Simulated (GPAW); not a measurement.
# Screening of a field by 1T-PbClBr monolayer, part 2 of 2

How does 1T-PbClBr monolayer screen a perpendicular field?

GPAW 26.7.0; GPAW, PAW setups; layer in a repeated cell with vacuum, relaxation of atoms and in-plane cell (the session's first sound run).

So far. Step 5 (Field on): The dipole is now -0.0461 e Å, against -0.0055 in the run without a field. Step 8 (In a field): The dipole is now 0.0351 e Å, against -0.0055 in the run without a field.

## Step 9: Field on

Level of this step: GPAW, PAW setups; slab in vacuum (GPAW).

run.py

```python
import json
import numpy as np
from ase import Atoms
from gpaw import GPAW, PW
from gpaw.external import ConstantElectricField

slab = Atoms(
    ['Br', 'Pb', 'Cl'],
    positions=[
        [2.21544, 1.27909, 9.00000],
        [-0.00000, 0.00000, 10.70191],
        [0.00000, 2.55818, 12.15790]],
    cell=[[4.43089, -0.0, 0.0], [-2.21544, 3.83727, 0.0], [0.0, 0.0, 21.1579]],
    pbc=[True, True, False])

slab.calc = GPAW(mode=PW(400), xc='PBE', kpts={'size': (9, 9, 1), 'gamma': True},
                 occupations={'name': 'fermi-dirac', 'width': 0.05}, nbands='200%',
                 convergence={'density': 1e-05}, maxiter=200,
                 poissonsolver={'dipolelayer': 'xy'},
                 external=ConstantElectricField(0.2, [0, 0, 1]),
                 symmetry={'tolerance': 1e-3}, txt='slab.txt')
result = {}
energy = slab.get_potential_energy()
fermi = slab.calc.get_fermi_level()
v = slab.calc.get_electrostatic_potential().mean((0, 1)) - fermi
n = slab.calc.get_pseudo_density().mean((0, 1))
L = slab.cell[2, 2]
z = np.arange(len(v)) * L / len(v)
low, high = slab.positions[:, 2].min(), slab.positions[:, 2].max()
below, above = np.interp([low - 6.8, high + 6.8], z, v)
slopes = [np.interp(x, z, np.gradient(v, z)) for x in (low - 6.8, high + 6.8)]
eps = np.array([[slab.calc.get_eigenvalues(k, s) for k in range(len(slab.calc.get_ibz_k_points()))]
                for s in range(slab.calc.get_number_of_spins())]) - fermi
top, bottom = eps[eps < 0].max(), eps[eps > 0].min()
dipole = slab.get_dipole_moment()[2]
print(f'energy {energy:.4f} eV, Fermi level {fermi:.4f} eV, dipole {dipole:.5f} e A')
print(f'potential 6.8 A off the faces, from the Fermi level: lower {below:.4f} eV, upper {above:.4f} eV')
print(f'slope of the potential there: lower {slopes[0]:.5f}, upper {slopes[1]:.5f} eV/A')
print(f'nearest levels on the mesh: {top:.4f} and {bottom:.4f} eV')
print('magnetic moment', round(slab.get_magnetic_moment(), 3))
result.update(energy=energy, fermi=fermi, dipole=dipole, below=below, above=above, slopes=slopes, edges=[top, bottom],
              z=z.tolist(), v=v.tolist(), n=n.tolist(), positions=slab.positions.tolist(),
              forces=slab.get_forces(apply_constraint=False).tolist(), moments=slab.get_magnetic_moments().tolist())
json.dump(result, open('result.json', 'w'))
```

Started as:

```sh
$ OMP_NUM_THREADS=1 OPENBLAS_NUM_THREADS=1 python run.py
```

Log:

```text
energy -10.2268 eV, Fermi level -3.1453 eV, dipole 0.07572 e A
potential 6.8 A off the faces, from the Fermi level: lower 5.9298 eV, upper 5.1239 eV
slope of the potential there: lower -0.00001, upper 0.00002 eV/A
nearest levels on the mesh: -1.6574 and 1.2355 eV
magnetic moment 0.0
```

It took 1.8 min on 1 thread of Intel Xeon at 2.80GHz (Skylake/Cascade Lake), shared host; peak memory 0.4 GiB.

The dipole is now 0.0757 e Å, against -0.0055 in the run without a field.

## Step 10: In a field

run.py: that of step 9 with these lines changed.

```diff
@@ -19,3 +19,3 @@
                  poissonsolver={'dipolelayer': 'xy'},
-                 external=ConstantElectricField(0.2, [0, 0, 1]),
+                 external=ConstantElectricField(0.3, [0, 0, 1]),
                  symmetry={'tolerance': 1e-3}, txt='slab.txt')
```

Log:

```text
energy -10.2364 eV, Fermi level -3.1485 eV, dipole 0.11637 e A
potential 6.8 A off the faces, from the Fermi level: lower 6.1521 eV, upper 4.9136 eV
slope of the potential there: lower -0.00001, upper 0.00002 eV/A
nearest levels on the mesh: -1.6634 and 1.2302 eV
magnetic moment 0.0
```

Elapsed: 1.9 min, on 1 thread; peak memory 0.4 GiB.

The dipole is now 0.116 e Å, against -0.0055 in the run without a field.

## Step 11: The series

The members are put on one axis.

This step: induced dipole against applied field (GPAW 26.7.0).

Table of dipole along the normal by field:

```tsv
field (V/Å)	dipole along the normal (e·Å)
-0.200	-0.0867
-0.100	-0.0461
-0.050	-0.0258
0.000	-0.00547
0.050	0.0148
0.100	0.0351
0.200	0.0757
0.300	0.116
```

## Step 12: A changed run

One more run, with changed settings.

This step: GPAW, PAW setups; slab in vacuum (GPAW 26.7.0).

run.py: that of step 10 with these lines changed.

```diff
@@ -4,3 +4,2 @@
 from gpaw import GPAW, PW
-from gpaw.external import ConstantElectricField
 
@@ -17,5 +16,4 @@
                  occupations={'name': 'fermi-dirac', 'width': 0.05}, nbands='200%',
-                 convergence={'density': 1e-05}, maxiter=200,
+                 convergence={'density': 1e-05}, maxiter=3,
                  poissonsolver={'dipolelayer': 'xy'},
-                 external=ConstantElectricField(0.3, [0, 0, 1]),
                  symmetry={'tolerance': 1e-3}, txt='slab.txt')
```

Log:

```text
gpaw.KohnShamConvergenceError
```

Wall time 14 s (1 thread); peak memory 0.25 GiB.

No converged result was reached; the numbers in the log don't describe the system.

The fault put into the input: too few SCF iterations (maxiter = 3).

## Step 13: Summary of results

```json
{"work function, upper and lower face (Fermi level placed in the gap by the smearing)": "5.342 and 5.284 eV", "ionisation energy from the upper face (highest filled level on the mesh)": "7.19 eV", "electron affinity from the upper face (lowest empty Kohn-Sham level on the mesh)": "4.30 eV", "dipole along the normal": "-0.00547 e Å", "induced dipole per field": "0.406 e Å per V/Å", "out-of-plane polarisability per area, α/(ε0 A)": "4.32 Å"}
```

**Reading.** The field induces 0.406 e Å per V/Å, a polarisable thickness α/(ε0 A) of 4.32 Å beside 3.16 Å between the outermost nuclei. A perfect conductor would give the distance between its two image planes; a dielectric of thickness t gives t(1 - 1/ε). The two faces differ by 0.058 eV, the step that the slab's dipole makes (e p/(ε0 A) gives 0.058 eV), so the dipole layer is needed. The levels nearest the Fermi level on the mesh lie 2.89 eV apart, so the slab is gapped there: the smearing puts the Fermi level inside the gap, and from either face the ionisation energy is the work function plus 1.8 eV. Both are Kohn-Sham levels on the mesh, and semilocal gaps are too small, so the affinity tends to come out too large and the ionisation energy too small. The induced dipole is linear in the field over this range. The starting lattice was a guess from atomic radii; the relaxation moved it by 27 %. With elements this heavy, spin-orbit coupling can move band edges by tenths of an eV. The layer's cell and atoms come from the relaxation; spin-orbit coupling and temperature are left out.

[Logs are printed without paths, hosts, clocks, repeated set-up lines and the standing remarks that a program may print on its own settings, such as how far it seeks lower states.]

[Hosts, paths, dates, database ids (printed as entryN), source tags and the programs' standing remarks are cut or masked in the printed files.]
